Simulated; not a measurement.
# Random alloy of the tetragonal HfO2 with Si on Hf sites line, x = 0.1875 (96 atoms): geometry optimisation, part 4 of 4

How does random alloy of the tetragonal HfO2 with Si on Hf sites line, x = 0.1875 (96 atoms) relax, and what do bonds, charges and levels look like afterwards?

Kohn-Sham DFT, PBE, PAW (set soft_2), plane waves.

The cell: 26 Hf, 64 O and 6 Si. The host structure and its lattice constant were typed by rule, without a check against the phase diagram. Spin–orbit coupling is left out.

So far. Step 6 (K-mesh 3×3×3): Forces differ from those of the single point at the relaxed geometry by 0.07 meV/Å r.m.s. It took 20 s and 9 cycles; the reference's time can't be set against it, since the two runs asked for unlike analyses. Step 7 (Coarser k-mesh (Γ alone)): Forces differ from those of the single point at the relaxed geometry by 10 meV/Å r.m.s.; the energy by +3.0 meV/atom, the pressure by +0.026 GPa and the gap by -0.0051 eV.

### Step 8. Functional HSE06

HSE06 mixes in a quarter of exact exchange at short range, which counters self-interaction, at a higher cost.

This step: Kohn-Sham DFT, HSE06, PAW (set soft_2), plane waves.

input.yaml reads:

```yaml
crystal:
  lattice:
    - [9.95927, 0.05067, -0.00887]
    - [0.05067, 10.20324, 0.04647]
    - [-0.00913, 0.04787, 10.61121]
  atoms:
    [... the 96 atom lines of step 5 ...]
kpoints:
  mp_grid: { grid: [1, 1, 1] }
hamiltonian:
  xc: hse06
scf:
  occupations: { method: fermi_dirac, width: 0.025 }
output:
  forces: true
  stress: true
  populations: true
  dos:
    method: { smearing: { sigma: 0.08 } }
    de: 0.05
    projected: { site_lists: { Hf: [Hf], O: [O], Si: [Si] } }
  eigenvalues: true
```

Launch:

```sh
> dft run input.yaml --threads 6 --pin off --max-ram 102400MiB --backend cuda --events-out ev --progress --plain --runs-dir out
```

Numbers of over 12 decimals in the logs are rounded to 6 here.

Log:

```text
Warning: output.stress: scf.convergence.dr2_threshold = 1e-7 eV (the SCF's general default) is looser than the 1.6e-9 eV advised for a printed stress (1e-10 eV for each atom of the cell: 96, of which 16 are counted). What an SCF threshold leaves in a stress goes as its square root, and in the free energy as the threshold itself, and one threshold admits the most on a small cell: [...]
Warning: output.stress: scf.exx.energy_threshold = 1e-6 eV is looser than the 1.6e-7 eV advised for a stress under a hybrid functional (1e-8 eV for each atom of the cell: 96, of which 16 are counted). Every SCF of the exchange loop can meet its threshold on dr2 while the loop round them stops early: [...]
exact exchange: scf.exx.singularity resolves to wigner_seitz, which cuts the screened interaction at the faces of the exchange supercell's Wigner-Seitz cell, so that each pair interacts once, at the shortest of its separations (the periodic images that this leaves out come, [...]
[...]
GPU FFT provider: cuFFT
GPU libraries: cuBLAS 13.8.2, cuFFT 12.4.0, cuSOLVER 12.3.4
Crystal: 96 atoms, lattice volume = 1078.227 Å³
Basis set: ecut = 420 eV, 21079 PW (Γ), exchange–correlation on 144×144×144 points (8 copies of the dense FFT grid, shifted against one another)
Bands: 651, of which v1, the nominal top of the filled ones, is band 542 counted from 1 (541 counted from 0)
Symmetry: 1 space group operations
[...]
k-points: 1
[...]
GPU buffer pool allocated for 373248 grid points (all kernels)
[...]
SCF iter   1: F=—  HF=-449039.383555 eV  |F-HF|=—  |Δ(HF+E_count)|=         —  Δρ=3.42e-3  dr2=1.38e-1  ethr=1.77e-3  ⟨swp⟩=6.0  Hψ=3274  notcnv=0  reapply=1
[...]
SCF iter   4: F=—  HF=-449039.398701 eV  |F-HF|=—  |Δ(HF+E_count)|=   3.47e-3  Δρ=5.09e-4  dr2=2.10e-3  ethr=5.93e-7  ⟨swp⟩=6.0  Hψ=1467  notcnv=0  defer=4
SCF iter   5: F=-449039.399208 eV  HF=-449039.399178 eV  |F-HF|=3.00e-5  |Δ(HF+E_count)|=   4.77e-4  Δρ=1.55e-4  dr2=1.64e-4  ethr=1.94e-7  ⟨swp⟩=4.0  Hψ=1420  notcnv=0  defer=5
SCF 1 stopped early in 5 iterations: F = -449039.399208 eV  dr2 = 1.64e-4
[...]
GPU FFT provider: cuFFT
GPU libraries: cuBLAS 13.8.2, cuFFT 12.4.0, cuSOLVER 12.3.4
[...]
GPU buffer pool allocated for 373248 grid points (all kernels)
[...]
Exchange kernel: α = 0.2500, screened, ω = 0.2079 Å⁻¹, Wigner–Seitz truncation, v(0) = 917.3154 eV·Å³, q-mesh 1×1×1, nearest image of the exchange supercell L = 9.96 Å, pair-density grid 48×54×54, without the augmentation charges, whose exchange is taken in its separable form (sized by the pseudopotential files, [...]
Frozen-core exchange: fock
SCF iter   1: F=—  HF=-449046.267717 eV  |F-HF|=—  |Δ(HF+E_count)|=         —  Δρ=1.08e-2  dr2=1.47e0  ethr=1.51e-7  ⟨swp⟩=8.0  Hψ=4227  notcnv=0  reapply=1
[...]
SCF iter   7: F=—  HF=-449045.206963 eV  |F-HF|=—  |Δ(HF+E_count)|=   5.84e-3  Δρ=2.11e-4  dr2=4.98e-4  ethr=1.83e-8  ⟨swp⟩=5.0  Hψ=2328  notcnv=0
SCF iter   8: F=-449045.206784 eV  HF=-449045.206818 eV  |F-HF|=3.44e-5  |Δ(HF+E_count)|=   1.45e-4  Δρ=5.16e-5  dr2=4.48e-5  ethr=1.83e-8  ⟨swp⟩=4.0  Hψ=1627  notcnv=0
SCF 2 stopped early in 8 iterations: F = -449045.206784 eV  dr2 = 4.48e-5
  Residual-converged pass: ⟨swp⟩=4.0  Hψ=1929  notcnv=0  max |occ|·‖R‖ = 5.6e-6 eV (tolerance 6.7e-6 eV)  dr2=4.56e-5  dr2_onsite=1.83e-6  max |Δocc| = 0.0e0
[...]
hybrid outer 1: dexx = +5.433e-1 eV, tail = 1.34e-2 eV
GPU FFT provider: cuFFT
GPU libraries: cuBLAS 13.8.2, cuFFT 12.4.0, cuSOLVER 12.3.4
GPU buffer pool allocated for 373248 grid points (all kernels)
[...]
Frozen-core exchange: fock
SCF iter   1: F=—  HF=-449045.180910 eV  |F-HF|=—  |Δ(HF+E_count)|=         —  Δρ=1.23e-4  dr2=1.03e-4  ethr=6.19e-6  ⟨swp⟩=11.0  Hψ=1341  notcnv=0
[...]
SCF iter   5: F=-449045.181031 eV  HF=-449045.181031 eV  |F-HF|=1.96e-8  |Δ(HF+E_count)|=   1.78e-7  Δρ=5.70e-6  dr2=1.25e-7  ethr=9.13e-11  ⟨swp⟩=5.0  Hψ=1591  notcnv=0  defer=2
SCF 3 stopped early in 5 iterations: F = -449045.181031 eV  dr2 = 1.25e-7
[...]
hybrid outer 2: dexx = +5.898e-5 eV, tail = 1.81e-6 eV, Δε = 1.03e-2 eV (about 2.94e-4 eV left of the loop's levels), ΔF = 8.78e-3 eV/Å (tail 2.40e-3)
GPU FFT provider: cuFFT
GPU libraries: cuBLAS 13.8.2, cuFFT 12.4.0, cuSOLVER 12.3.4
GPU buffer pool allocated for 373248 grid points (all kernels)
[...]
Frozen-core exchange: fock
SCF iter   1: F=—  HF=-449045.181024 eV  |F-HF|=—  |Δ(HF+E_count)|=         —  Δρ=4.48e-6  dr2=1.25e-7  ethr=8.35e-10  ⟨swp⟩=20.0  Hψ=2473  notcnv=2  reapply=1
[...]
SCF iter   3: F=-449045.181024 eV  HF=-449045.181024 eV  |F-HF|=6.98e-10  |Δ(HF+E_count)|=   1.75e-9  Δρ=4.93e-7  dr2=5.11e-9  ethr=1.38e-11 (applied; sched 1.00e-12)  ⟨swp⟩=2.0  Hψ=1197  notcnv=0
SCF 4 converged in 3 iterations: F = -449045.181024 eV  dr2 = 5.11e-9
[...]
hybrid SCF converged: 3 outer / 16 inner (+5 warm-up), last move |dexx| = 3.16e-8 eV, tail = 1.34e-8 eV
Stability not checked: this state was not tested for a lower state beside it, because the functional holds exact exchange (a hybrid, or Hartree-Fock), whose exchange loop this test does not read (fock_operator; see scf.lower_state_search)
Free energy (F): -449045.181024 eV
Frozen-core exchange: fock
[...]
Internal energy: -449045.181024 eV  (E = F + TS)
E sigma→0 (E₀):  -449045.181024 eV
Fermi energy:    14.790785 eV
[...]
Σ components = -449045.181024   (vs F -449045.181024, Δ=0.00e0)
--- Forces (eV/Å), atoms counted from 1 ---
  atom   1  Hf     0.10041734     0.15392838     0.11017827
  atom   2  Hf    -0.00468983    -0.12455793     0.10006417
  atom   3  O     -0.19225418     0.15737631     0.43932068
  atom   4  O     -0.03358590     0.02702194    -0.04144650
[...]
atom  96  O      0.01866327     0.13825742    -0.04887529
  max |Σ_I F_I| component: 1.24e-4 eV/Å
--- Stress (GPa, compression-positive) ---
       -6.169296       0.003292      -0.005395
        0.003295      -6.083732       0.045056
       -0.005394       0.045057      -5.791102
  P = ⅓ Tr σ = -6.0147 GPa (-60.147 kbar)
--- Band table (eV) ---
[...]
--- Löwdin populations: 96 sites ---
  site symbol       q [e]
     0     Hf     24.3497
     1     Hf     24.3644
     2      O      6.7732
[...]
95      O      6.7171
  spilling = 0.003780 (of n_electrons = 1084.000000)
```

Elapsed: 55 s, on 1 × NVIDIA H100 80GB HBM3 with 6 threads of AMD EPYC 7R13 (Zen 3), shared host; peak memory 4.9 GiB.

That memory is the host's; the program planned up to 5.4 GiB on the GPU.

The program notes that the exchange threshold is loose for the stress and the SCF threshold is loose for the stress.

Geometry and reference: those of the coarser k-mesh.

Forces differ from the reference by 118 meV/Å r.m.s.; the pressure by -6.1 GPa and the gap by +1.7 eV. It took 8.0 times the reference's time.

Numbers from this run:

```
free energy                                      : -449045.1810 eV
free energy per atom                             : -4677.5540 eV/atom
SCF cycles                                       : 21
pressure                                         : -6.015 GPa
r.m.s. force component                           : 0.1222 eV/Å
longest force                                    : 0.5047 eV/Å
Fermi energy                                     : 14.79 eV
gap (highest filled to lowest empty level) : 6.008 eV
spilling of the projection                       : 0.00378
```

Length of the force by element and coordination:

```tsv
element	coordination	atoms	mean length of the force (eV/Å)	spread	least	most
Hf	all	26	0.145	0.0552	0.0336	0.255
Hf	6	3	0.103	0.063	0.051	0.192
Hf	7	14	0.161	0.0493	0.0691	0.255
Hf	8	9	0.135	0.0514	0.0336	0.205
O	all	64	0.199	0.128	0.0337	0.505
O	2	2	0.501	0.0039	0.497	0.505
O	3	40	0.193	0.118	0.0337	0.418
O	4	22	0.184	0.119	0.0591	0.425
Si	all	6	0.104	0.0427	0.0505	0.165
```

Löwdin charges by element and coordination (they lack the spilled electrons, 0.043 e an atom on average):

```tsv
element	coordination	atoms	mean charge (e)	spread	least	most
Hf	all	26	1.61	0.0337	1.54	1.66
Hf	6	3	1.58	0.0187	1.56	1.60
Hf	7	14	1.60	0.033	1.54	1.65
Hf	8	9	1.63	0.0254	1.57	1.66
O	all	64	-0.750	0.0363	-0.825	-0.689
O	2	2	-0.786	0.0125	-0.798	-0.773
O	3	40	-0.741	0.038	-0.825	-0.689
O	4	22	-0.762	0.0279	-0.805	-0.713
Si	all	6	1.70	0.0105	1.69	1.72
```

States in the cell by windows of 1 eV, zero at the Fermi level; the larger projections on atomic orbitals stand beside the total:

```tsv
from (eV)	to (eV)	total	O p	Hf d	Hf f
-18	-17	0.0	0.0	0.0	0.0
-17	-16	209.0	0.4	0.1	208.2
-16	-15	155.0	0.4	0.1	154.0
-15	-11	0.0	0.0	0.0	0.0
-11	-10	6.5	4.2	0.5	0.0
-10	-9	5.5	3.6	0.3	0.0
-9	-8	35.5	25.6	5.3	0.0
-8	-7	59.8	44.7	10.5	0.1
-7	-6	66.2	52.7	9.3	0.1
-6	-5	67.6	57.4	6.8	0.2
-5	-4	77.2	69.0	5.4	0.2
-4	-3	64.4	60.4	2.5	0.1
-3	-2	1.3	1.3	0.0	0.0
-2	2	0.0	0.0	0.0	0.0
2	3	1.2	0.1	1.0	0.0
3	4	36.8	3.2	30.1	0.0
4	5	58.6	5.5	47.5	0.0
```

Between -26 and -18 eV lie 128 more states.

The stored curve holds about 876 of the 1084 electrons; the rest, give or take the few that broadening carries across the Fermi level, lie in deeper levels below its range.

The levels nearest the highest filled one (over half full), pooled over k-points and spins:

```tsv
level less the highest filled one (eV)	occupation
-0.247	2
-0.199	2
-0.141	2
-0.102	2
-0.0334	2
0	2
6.01	0
6.09	0
6.15	0
6.22	0
6.28	0
6.33	0
```

### Step 9. Functional r2SCAN (500 eV)

The meta-GGA r2SCAN uses the kinetic energy density as well as the density and its gradient. Besides, the cutoff goes from 420 to 500 eV.

This step: Kohn-Sham DFT, r2SCAN, PAW (set soft_2), plane waves.

Edit input.yaml of step 8 so:

```diff
@@ -8,5 +8,5 @@
 kpoints:
-  mp_grid: { grid: [1, 1, 1] }
+  mp_grid: { grid: [2, 2, 2] }
 hamiltonian:
-  xc: hse06
+  xc: r2scan
 scf:
```

Log:

```text
[...]
GPU FFT provider: cuFFT
GPU libraries: cuBLAS 13.8.2, cuFFT 12.4.0, cuSOLVER 12.3.4
Crystal: 96 atoms, lattice volume = 1078.227 Å³
Basis set: ecut = 500 eV, 27389 PW (Γ), exchange–correlation on 300×300×320 points (64 copies of the dense FFT grid, shifted against one another)
Bands: 651, of which v1, the nominal top of the filled ones, is band 542 counted from 1 (541 counted from 0)
Symmetry: 1 space group operations
[...]
k-points: 8
[...]
GPU buffer pool allocated for 450000 grid points (all kernels)
[...]
SCF iter   1: F=—  HF=-449457.657907 eV  |F-HF|=—  |Δ(HF+E_count)|=         —  Δρ=1.09e-2  dr2=1.18e0  dr2_τ=6.76e0  ethr=1.77e-3  ⟨swp⟩=6.0  Hψ=18433  notcnv=0  defer=583
[...]
SCF iter   9: F=—  HF=-449459.338200 eV  |F-HF|=—  |Δ(HF+E_count)|=   4.83e-7  Δρ=4.71e-6  dr2=2.41e-7  dr2_τ=2.88e-8  ethr=1.66e-10  ⟨swp⟩=2.0  Hψ=8734  notcnv=0  defer=810
SCF iter  10: F=-449459.338200 eV  HF=-449459.338200 eV  |F-HF|=1.82e-8  |Δ(HF+E_count)|=   5.59e-9  Δρ=1.95e-6  dr2=3.24e-8  dr2_τ=7.73e-9  ethr=9.23e-12  ⟨swp⟩=11.1  Hψ=23857  notcnv=0
SCF 1 converged in 10 iterations: F = -449459.338200 eV  dr2 = 3.24e-8
[...]
SCF converged after 10 iterations
Free energy (F): -449459.338200 eV
[...]
Internal energy: -449459.338200 eV  (E = F + TS)
E sigma→0 (E₀):  -449459.338200 eV
Fermi energy:    14.932293 eV
[...]
Σ components = -449459.338200   (vs F -449459.338200, Δ=0.00e0)
--- Forces (eV/Å), atoms counted from 1 ---
  atom   1  Hf     0.07786283     0.08573167     0.05122043
  atom   2  Hf     0.00813490    -0.08893130     0.07161155
  atom   3  O     -0.13521306     0.11851327     0.34682868
  atom   4  O     -0.02585833     0.00312849     0.00810605
[...]
atom  96  O      0.02551953     0.07221764    -0.06232060
  max |Σ_I F_I| component: 1.26e-4 eV/Å
--- Stress (GPa, compression-positive) ---
       -6.062250       0.006417      -0.006426
        0.006416      -5.989973       0.006322
       -0.006427       0.006320      -5.733733
  P = ⅓ Tr σ = -5.9287 GPa (-59.287 kbar)
--- Band table (eV; the first three rows and the last of 8) ---
[...]
--- Löwdin populations: 96 sites ---
  site symbol       q [e]
     0     Hf     24.4097
     1     Hf     24.4218
     2      O      6.7629
[...]
95      O      6.6912
  spilling = 0.003575 (of n_electrons = 1084.000000)
```

The job ended after 14 s (1 × NVIDIA H100 80GB HBM3 with 6 threads; peak memory 3.3 GiB).

That memory is the host's; the program planned up to 21.2 GiB on the GPU.

Geometry and reference: those of the single point at the relaxed geometry.

Forces differ from those of the single point at the relaxed geometry by 93 meV/Å r.m.s.; the pressure by -6.0 GPa and the gap by +0.48 eV.

### Step 10. Functional PBEsol

PBEsol restores the gradient expansion of exchange for slowly varying densities and usually gives shorter bonds in solids than PBE.

This step: Kohn-Sham DFT, PBEsol, PAW (set soft_2), plane waves.

Edit input.yaml of step 9 so:

```diff
@@ -10,3 +10,3 @@
 hamiltonian:
-  xc: r2scan
+  xc: pbesol
 scf:
```

Log:

```text
[...]
GPU FFT provider: cuFFT
GPU libraries: cuBLAS 13.8.2, cuFFT 12.4.0, cuSOLVER 12.3.4
Crystal: 96 atoms, lattice volume = 1078.227 Å³
Basis set: ecut = 420 eV, 21079 PW (Γ), exchange–correlation on 144×144×144 points (8 copies of the dense FFT grid, shifted against one another)
Bands: 651, of which v1, the nominal top of the filled ones, is band 542 counted from 1 (541 counted from 0)
Symmetry: 1 space group operations
[...]
k-points: 8
[...]
GPU buffer pool allocated for 373248 grid points (all kernels)
[...]
SCF iter   1: F=—  HF=-445329.759385 eV  |F-HF|=—  |Δ(HF+E_count)|=         —  Δρ=1.79e-2  dr2=2.95e0  ethr=1.77e-3  ⟨swp⟩=6.0  Hψ=18331  notcnv=0  defer=580
[...]
SCF iter   9: F=—  HF=-445329.030702 eV  |F-HF|=—  |Δ(HF+E_count)|=   2.43e-7  Δρ=6.58e-6  dr2=3.91e-7  ethr=9.95e-11  ⟨swp⟩=2.0  Hψ=8742  notcnv=0  defer=802
SCF iter  10: F=-445329.030702 eV  HF=-445329.030702 eV  |F-HF|=5.65e-9  |Δ(HF+E_count)|=   9.05e-8  Δρ=1.79e-6  dr2=3.87e-8  ethr=9.23e-12  ⟨swp⟩=9.5  Hψ=24794  notcnv=0
SCF 1 converged in 10 iterations: F = -445329.030702 eV  dr2 = 3.87e-8
[...]
SCF converged after 10 iterations
Free energy (F): -445329.030702 eV
[...]
Internal energy: -445329.030702 eV  (E = F + TS)
E sigma→0 (E₀):  -445329.030702 eV
Fermi energy:    14.877763 eV
[...]
Σ components = -445329.030702   (vs F -445329.030702, Δ=0.00e0)
--- Forces (eV/Å), atoms counted from 1 ---
  atom   1  Hf     0.02005465     0.05636122     0.04341988
  atom   2  Hf    -0.02102267    -0.08252288     0.05593506
  atom   3  O      0.07012345    -0.12778179     0.12228647
  atom   4  O      0.01006431     0.02216542     0.00798166
[...]
atom  96  O     -0.05306492     0.04499550    -0.04576405
  max |Σ_I F_I| component: 5.80e-5 eV/Å
--- Stress (GPa, compression-positive) ---
       -6.856539       0.043388       0.016342
        0.043388      -6.929834       0.027222
        0.016342       0.027223      -6.887345
  P = ⅓ Tr σ = -6.8912 GPa (-68.912 kbar)
--- Band table (eV; the first three rows and the last of 8) ---
[...]
--- Löwdin populations: 96 sites ---
  site symbol       q [e]
     0     Hf     24.5423
     1     Hf     24.5553
     2      O      6.7068
[...]
95      O      6.6279
  spilling = 0.003563 (of n_electrons = 1084.000000)
```

Wall time 11 s (1 × NVIDIA H100 80GB HBM3 with 6 threads); peak memory 2.8 GiB; 20 s of CPU time.

That memory is the host's; the program planned up to 19.3 GiB on the GPU.

Geometry and reference: those of the single point at the relaxed geometry.

Forces differ from those of the single point at the relaxed geometry by 48 meV/Å r.m.s.; the pressure by -6.9 GPa and the gap by -0.087 eV.

### Step 11. Cost against change

Each row is set against the single point at the relaxed geometry (Kohn-Sham DFT, PBE, PAW (set soft_2), plane waves; r.m.s. force component 0.00196 eV/Å). Energies are set beside the reference only for runs with its functional, potentials and electron count. Times are for 1 × NVIDIA H100 80GB HBM3 with 6 threads of AMD EPYC 7R13 (Zen 3), shared host. The reference's time includes grids, which some other runs skip.

```tsv
run	Δ force, r.m.s. (meV/Å)	Δ energy (meV/atom)	Δ pressure (GPa)	Δ gap (eV)	cycles	time	host memory (GiB)	planned on the GPU (GiB)
reference	-	-	-	-	9	11 s	2.8	19
k-mesh 3×3×3	0.07	6.0e-4	6.0e-4	0	9	20 s	2.9	31
coarser k-mesh (Γ alone)	10.1	2.99	0.0258	-0.0051	9	6.9 s	1.2	4.4
functional r2SCAN (500 eV)	92.8	-	-5.95	0.483	10	14 s	3.3	21
functional PBEsol	47.6	-	-6.92	-0.0873	10	11 s	2.8	19
```

### Step 12. What came out

```json
{
 "energy change in the relaxation": "-266.8 meV/atom",
 "r.m.s. displacement": "0.444 Å",
 "largest displacement": "0.891 Å",
 "free energy per atom": "-4677.4955 eV/atom",
 "density": "8.983 g/cm³",
 "pressure": "0.02455 GPa",
 "r.m.s. force component": "0.00196 eV/Å",
 "gap (highest filled to lowest empty level)": "4.348 eV",
 "wall time of the 8 DFT runs": "3.5 min"
}
```

Relaxation lowers the energy by 267 meV/atom and moves atoms by 0.44 Å r.m.s.; the r.m.s. force component goes from 0.97 to 0.0020 eV/Å. Displacements are taken in the final cell, so they leave out its strain. By the final cutoffs 21 of 232 bonded pairs parted and 1 joined. The cell grew by 4.0 % in volume. First to last step the energy falls by 25.611 eV, across changes of basis; the largest move, 0.89 Å, is that of O16. The O-Si bonds change most in mean length: from 2.053 Å (spread 0.026) to 1.675 Å (spread 0.023). With the cutoffs above, 54 % of Hf atoms have 7, 62 % of O atoms have 3 and all Si atoms have 4 bonded neighbours. Between filled and empty levels lie 4.35 eV (on the run's k-points); a semilocal functional tends to put such gaps too low.

Among the changes of functional, dispersion, potentials or spin set against this reference, functional r2SCAN (500 eV) moves the forces most, by 93 meV/Å r.m.s.

[Logs are printed without paths, hosts, clocks, repeated set-up lines and the standing remarks that a program may print on its own settings, such as how far it seeks lower states.]

[Hosts, paths, dates, database ids (printed as entryN), source tags and the programs' standing remarks are cut or masked in the printed files.]
